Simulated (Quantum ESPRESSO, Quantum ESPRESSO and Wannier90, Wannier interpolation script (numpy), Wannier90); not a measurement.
# 1T NbTe2 monolayer: spin Hall conductivity from Wannier functions

Wanted: a Wannier model of 1T NbTe2 monolayer with spin–orbit coupling and its spin Hall conductivity.

Main program and level: Quantum ESPRESSO and Wannier90; PBE, plane waves, spinors with spin–orbit coupling; Wannier interpolation.

Report form: the programs' logs are mostly left out.

## (1) The starting structure

The cell holds 3 atoms: 1 Nb and 2 Te. Its edges and angles: a = 4.143 Å, b = 4.143 Å, c = 16.490 Å, α = 90.0°, β = 90.0°, γ = 120.0°. own sheet built from covalent radii, 13 A of vacuum; start for a relaxation. Vacuum lies along c.

 

## (2) Coarse relaxation

The built sheet is only a guess, so atoms and in-plane cell are relaxed first, cheaply: no spin–orbit coupling and a coarse mesh. The height of the cell is held.

Input file relax.in:

```
&control
  calculation = 'vc-relax', prefix = 'w', outdir = './tmp', pseudo_dir = './pseudo', forc_conv_thr = 2e-03, etot_conv_thr = 1e-5, nstep = 45
/
&system
  ibrav = 0, nat = 3, ntyp = 2
  ecutwfc = 74
  occupations = 'smearing', smearing = 'fd', degauss = 0.003675
/
&electrons
  conv_thr = 1e-09, mixing_beta = 0.4, electron_maxstep = 100
/
&ions
/
&cell
  cell_dofree = '2Dxy', press_conv_thr = 2.0
/
CELL_PARAMETERS angstrom
 4.1434400000 0.0000000000 0.0000000000
 -2.0717200000 3.5883240000 0.0000000000
 0.0000000000 0.0000000000 16.4900000000
ATOMIC_SPECIES
 Nb 1.0 Nb.upf
 Te 1.0 Te.upf
ATOMIC_POSITIONS crystal
 Nb 0.0000000000 0.0000000000 0.5000000000
 Te 0.3333333300 0.6666666700 0.6056740600
 Te 0.6666666700 0.3333333300 0.3943259400
K_POINTS automatic
 5 5 1 0 0 0
```

On the command line:

```sh
OMP_NUM_THREADS=1 mpirun -n 4 pw.x -nk 4 -in relax.in > relax.out
```

The job ended after 3.3 min (4 MPI ranks of Arm Neoverse V2, shared host).

Over 12 geometries the lattice constant goes from 4.143 to 3.668 Å and the thickness between the outer atoms from 3.49 to 3.71 Å; the total force ends at 4.0e-4 eV/Å.

## (3) Relaxation

A finer mesh and a tighter force limit finish the relaxation; a new start also renews the basis for the changed cell.

Input file relax.in:

```
&control
  calculation = 'vc-relax', prefix = 'w', outdir = './tmp', pseudo_dir = './pseudo', forc_conv_thr = 4e-04, etot_conv_thr = 1e-5, nstep = 45
/
&system
  ibrav = 0, nat = 3, ntyp = 2
  ecutwfc = 74
  occupations = 'smearing', smearing = 'fd', degauss = 0.003675
/
&electrons
  conv_thr = 1e-09, mixing_beta = 0.4, electron_maxstep = 100
/
&ions
/
&cell
  cell_dofree = '2Dxy', press_conv_thr = 0.5
/
CELL_PARAMETERS angstrom
 3.6677207446 0.0000000000 0.0000000000
 -1.8338603723 3.1763393388 0.0000000000
 0.0000000000 0.0000000000 16.4900000000
ATOMIC_SPECIES
 Nb 1.0 Nb.upf
 Te 1.0 Te.upf
ATOMIC_POSITIONS crystal
 Nb -0.0000000000 -0.0000000000 0.5000000000
 Te 0.3333333333 0.6666666667 0.6125258127
 Te 0.6666666667 0.3333333333 0.3874741873
K_POINTS automatic
 7 7 1 0 0 0
```

Wall time 1.7 min (4 MPI ranks); 6.9 min of CPU time.

Over 9 geometries the lattice constant goes from 3.668 to 3.655 Å and the thickness between the outer atoms from 3.71 to 3.73 Å; the total force ends at 0.0056 eV/Å.

## (4) The state with spin–orbit coupling

A spin Hall current needs spin–orbit coupling here, so the states are spinors from the start. The run fixes the density and the energy scale for the windows of the Wannier step.

Input file scf.in:

```
&control
  calculation = 'scf', prefix = 'w', outdir = './tmp', pseudo_dir = './pseudo'
/
&system
  ibrav = 0, nat = 3, ntyp = 2
  ecutwfc = 70
  occupations = 'smearing', smearing = 'fd', degauss = 0.003675
  nbnd = 59
  noncolin = .true., lspinorb = .true.
/
&electrons
  conv_thr = 1e-09, mixing_beta = 0.4, mixing_mode = 'plain', electron_maxstep = 100
/
CELL_PARAMETERS angstrom
 3.65457416 0.00000000 0.00000000
 -1.82728708 3.16495406 0.00000000
 0.00000000 0.00000000 16.49000000
ATOMIC_SPECIES
 Nb 1.0 Nb.upf
 Te 1.0 Te.upf
ATOMIC_POSITIONS crystal
 Nb 0.00000000 0.00000000 0.50000000
 Te 0.33333333 0.66666667 0.61318215
 Te 0.66666667 0.33333333 0.38681785
K_POINTS automatic
 7 7 1 0 0 0
```

On the command line:

```sh
OMP_NUM_THREADS=1 mpirun -n 4 pw.x -nk 4 -in scf.in > scf.out
```

Wall time 61 s (4 MPI ranks).

Numbers from this step:

| Item | Value |
| --- | --- |
| Fermi energy | 2.450 eV |

The run, held to time reversal, converged; its Fermi energy lies at 2.45 eV on this program's zero.

## (5) States along a path

A path that lies mostly off the mesh serves as the test of the interpolation.

Input file bands.in:

```
&control
  calculation = 'bands', prefix = 'w', outdir = './tmp', pseudo_dir = './pseudo', verbosity = 'low'
/
&system
  ibrav = 0, nat = 3, ntyp = 2
  ecutwfc = 70
  occupations = 'smearing', smearing = 'fd', degauss = 0.003675
  nbnd = 59
  noncolin = .true., lspinorb = .true.
/
&electrons
  conv_thr = 1e-09, mixing_beta = 0.4, mixing_mode = 'plain', electron_maxstep = 100, diago_full_acc = .true.
/
CELL_PARAMETERS angstrom
 3.65457416 0.00000000 0.00000000
 -1.82728708 3.16495406 0.00000000
 0.00000000 0.00000000 16.49000000
ATOMIC_SPECIES
 Nb 1.0 Nb.upf
 Te 1.0 Te.upf
ATOMIC_POSITIONS crystal
 Nb 0.00000000 0.00000000 0.50000000
 Te 0.33333333 0.66666667 0.61318215
 Te 0.66666667 0.33333333 0.38681785
K_POINTS crystal_b
4
 0.00000000 0.00000000 0.00000000 10
 0.50000000 0.00000000 0.00000000 10
 0.33333333 0.33333333 0.00000000 10
 0.00000000 0.00000000 0.00000000 10
```

On the command line:

```sh
OMP_NUM_THREADS=1 mpirun -n 4 pw.x -nk 4 -in bands.in > bands.out
```

Run time: 2.4 min. Hardware: 4 MPI ranks.

## (6) States on the Wannier mesh

This interface needs every point of a uniform mesh, without symmetry, and many empty states for the outer window.

Input file nscf.in:

```
&control
  calculation = 'nscf', prefix = 'w', outdir = './tmp', pseudo_dir = './pseudo', verbosity = 'low'
/
&system
  ibrav = 0, nat = 3, ntyp = 2
  ecutwfc = 70
  occupations = 'smearing', smearing = 'fd', degauss = 0.003675
  nbnd = 122
  noncolin = .true., lspinorb = .true.
  nosym = .true., noinv = .true.
/
&electrons
  conv_thr = 1e-09, mixing_beta = 0.4, mixing_mode = 'plain', electron_maxstep = 100, diago_full_acc = .true.
/
CELL_PARAMETERS angstrom
 3.65457416 0.00000000 0.00000000
 -1.82728708 3.16495406 0.00000000
 0.00000000 0.00000000 16.49000000
ATOMIC_SPECIES
 Nb 1.0 Nb.upf
 Te 1.0 Te.upf
ATOMIC_POSITIONS crystal
 Nb 0.00000000 0.00000000 0.50000000
 Te 0.33333333 0.66666667 0.61318215
 Te 0.66666667 0.33333333 0.38681785
K_POINTS crystal
16
 0.0000000000 0.0000000000 0.0000000000 0.06250000
 0.0000000000 0.2500000000 0.0000000000 0.06250000
 0.0000000000 0.5000000000 0.0000000000 0.06250000
 ... (the rest of the uniform mesh)
```

On the command line:

```sh
OMP_NUM_THREADS=1 mpirun -n 4 pw.x -nk 4 -in nscf.in > nscf.out
```

Elapsed: 4.4 min, on 4 MPI ranks; 18 min of CPU time.

## (7) The interface to Wannier90

Overlaps between neighbouring points give spreads and the position operator; the spin matrices serve the spin current.

Input file pw2wan.in:

```
&inputpp
  outdir = './tmp', prefix = 'w', seedname = 'w'
  write_mmn = .true., write_amn = .true., write_spn = .true., spn_formatted = .true.
/
```

On the command line:

```sh
OMP_NUM_THREADS=1 mpirun -n 4 pw2wannier90.x -in pw2wan.in > pw2wannier90.out
```

The job ended after 31 s (4 MPI ranks).

## (8) Wannier90

The subspace is chosen for smoothness across the zone with the frozen states kept; with no localisation steps the functions are the projections of the trial orbitals on that subspace.

Input file w.win:

```
num_wann = 28
num_bands = 94
exclude_bands = 1-28
dis_win_max = 20.59
dis_froz_max = 5.45
dis_num_iter = 100
dis_conv_tol = 1e-7
dis_mix_ratio = 0.8
num_iter = 0
conv_tol = 1e-6
conv_window = 4
num_print_cycles = 50
guiding_centres = true
spinors = true
spn_formatted = true
write_u_matrices = true
begin projections
f=0.000000,0.000000,0.500000:s;d
f=0.333333,0.666667,0.613182:s;p
f=0.666667,0.333333,0.386818:s;p
end projections
begin unit_cell_cart
ang
 3.65457416 0.00000000 0.00000000
 -1.82728708 3.16495406 0.00000000
 0.00000000 0.00000000 16.49000000
end unit_cell_cart
begin atoms_frac
Nb 0.00000000 0.00000000 0.50000000
Te 0.33333333 0.66666667 0.61318215
Te 0.66666667 0.33333333 0.38681785
end atoms_frac
mp_grid = 4 4 1
begin kpoints
 0.0000000000 0.0000000000 0.0000000000
 0.0000000000 0.2500000000 0.0000000000
 0.0000000000 0.5000000000 0.0000000000
 ... (the rest of the uniform mesh)
end kpoints
```

On the command line:

```sh
OMP_NUM_THREADS=1 mpirun -n 4 wannier90.x w > wannier90.out
```

Numbers from this step:

```
gauge-invariant spread : 42.71 Å²
diagonal spread        : 0.1342 Å²
off-diagonal spread    : 13.59 Å²
total spread           : 56.43 Å²
```

## (9) Check of the interpolation

Before any sum the model is held against the path.

Input file w.win:

```
(the same file with)
geninterp = true
```

On the command line:

```sh
OMP_NUM_THREADS=1 postw90.x w > geninterp.out
```

Wannier model against the run's bands. The electronic bands at the labelled points (eV, zero at the Fermi level; # counts the bands kept):

```csv
point,#11,#12,#13,#14,#15,#16,#17,#18
Γ,0.11,0.11,0.11,0.11,0.76,0.76,1.49,1.49
halfway,-0.67,-0.67,-0.53,-0.53,1.07,1.07,1.54,1.54
M,-1.03,-1.03,-0.55,-0.55,1.54,1.54,1.96,1.96
halfway,-2.00,-1.98,0.10,0.10,1.46,1.46,1.83,1.83
K,-2.52,-2.52,0.90,0.90,1.05,1.05,1.36,1.37
halfway,-1.16,-1.16,0.10,0.11,0.70,0.71,1.59,1.60
Γ,0.11,0.11,0.11,0.11,0.76,0.76,1.49,1.49
```

The same for DFT:

```csv
point,#11,#12,#13,#14,#15,#16,#17,#18
Γ,0.11,0.11,0.11,0.11,0.76,0.76,1.49,1.49
M,-1.03,-1.03,-0.55,-0.55,1.54,1.54,1.96,1.96
K,-2.55,-2.55,0.92,0.92,1.05,1.05,1.34,1.34
Γ,0.11,0.11,0.11,0.11,0.76,0.76,1.49,1.49
```

Read from the output:

```yaml
miss_along_the_path_near_the_fermi_energy_r_m_s: 0.0242 eV
miss_along_the_path_near_the_fermi_energy_largest: 0.0751 eV
```

## (10) Sums over the zone

Now the model is summed over the zone. Several meshes show the convergence; the finer ones use the symmetry of the state to skip equivalent points.

A script takes Wannier90's subspace and gauge as they are, with no iterations of its own, and reads the exact spin matrices. Pairs of states closer than 0.02 eV are damped in the spin and orbital sums (the key broadening serves the optics alone). Meshes are rounded to multiples of the Wannier mesh, and the results are averaged over the point group, which imposes its zeros and equalities. The cell holds 16.5 Å along the normal, vacuum included. Logs give S/cm of that cell; tables and results give the sheet's conductance, and components with a current or field along the normal have no meaning.

Input file berry.in:

```
seed = w
model = wannier90
reduce_mesh = true
fermi_energy = 2.45036
temperature = 100
threads = 4
electrons = 17
meshes = 52 52 1  112 112 1  164 164 1
outer_window = -10.22 20.59
frozen_window = -10.22 5.45
broadening = 0.2
```

On the command line:

```sh
python berry.py berry.in
```

Run time: 3.4 s. Hardware: 4 threads; peak memory 0.14 GiB.

Counting electrons on the dense mesh moves the Fermi energy by -80 meV from the typed one; the mesh and smearing of the self-consistent run and the miss of the model all enter. All sums of the script use the moved value.

The model follows the run's bands within 1.5 eV of the Fermi energy to 24 meV r.m.s. and 75 meV at worst, inside the 50 and 400 meV that were set as limits.

On the meshes from coarse to fine the spin Hall component z:xy at 100 K reads -0.270, -0.273 and -0.270 (hbar/e) e²/h. The last step changes it by about 1 %, so at the Fermi energy the sum has settled for this model.

T = 100 K, mesh [164, 164, 1]. The spin Hall conductivity, z:xy by shift of the Fermi energy, zero at the neutral filling:

```csv
shift of the Fermi energy (eV),"spin Hall conductivity, z:xy ((hbar/e) e²/h)"
-1.50,-1.08
-1.40,-0.974
-1.30,-0.768
-1.20,-0.596
-1.10,-0.473
-1.00,-0.377
-0.90,-0.313
-0.80,-0.313
-0.65,-0.974
-0.55,-1.75
-0.45,-0.776
-0.35,-0.689
-0.25,-0.758
-0.15,-0.281
-0.05,-0.21
0.00,-0.27
0.05,-0.246
0.15,-0.186
0.25,-0.186
0.35,-0.237
0.45,-0.319
0.55,-0.472
0.65,-0.813
0.80,-1.47
0.90,-0.648
1.00,-0.086
1.10,-0.009
1.20,-1.32
1.30,-1.32
1.40,-0.161
1.50,1.30
```

## (11) A check by hand

The log gives -63.4 (ħ/e) × S/cm for a cell 16.49 Å high. A sheet's conductance is that value times the height: -63.4 S/cm × 16.49×10⁻⁸ cm = -1.045×10⁻⁵ S. One quantum is e²/h = 3.874×10⁻⁵ S, so the sheet carries -0.270 (ħ/e) × e²/h, whatever the vacuum.

## (12) What came out

```yaml
spin_hall_conductivity_z_xy_spin_current_field_at_100_k: -0.27 (hbar/e) e²/h
wannier_functions: 28, miss along the path 24 meV r.m.s. near the Fermi energy
```

The spin Hall conductivity z:xy is -0.27 (hbar/e) e²/h. Only the intrinsic part is computed; wherever there are carriers, scattering adds side-jump and skew parts of either sign.

[Logs and program files are shortened in this print: banners, set-up blocks, solver, clock and traceback lines can be left out without a mark of their own.]

[Logs are printed without paths, hosts, clocks, repeated set-up lines and the standing remarks that a program may print on its own settings, such as how far it seeks lower states.]

[Hosts, paths, dates, database ids (printed as entryN), source tags and the programs' standing remarks are cut or masked in the printed files.]

[Where a cell is said to come from a database of computed structures, the database is the Materials Project.]

[Lattice constants of own cells that a recipe calls measured were typed without a cited source.]

[This study's Quantum ESPRESSO runs used version 7.5.]
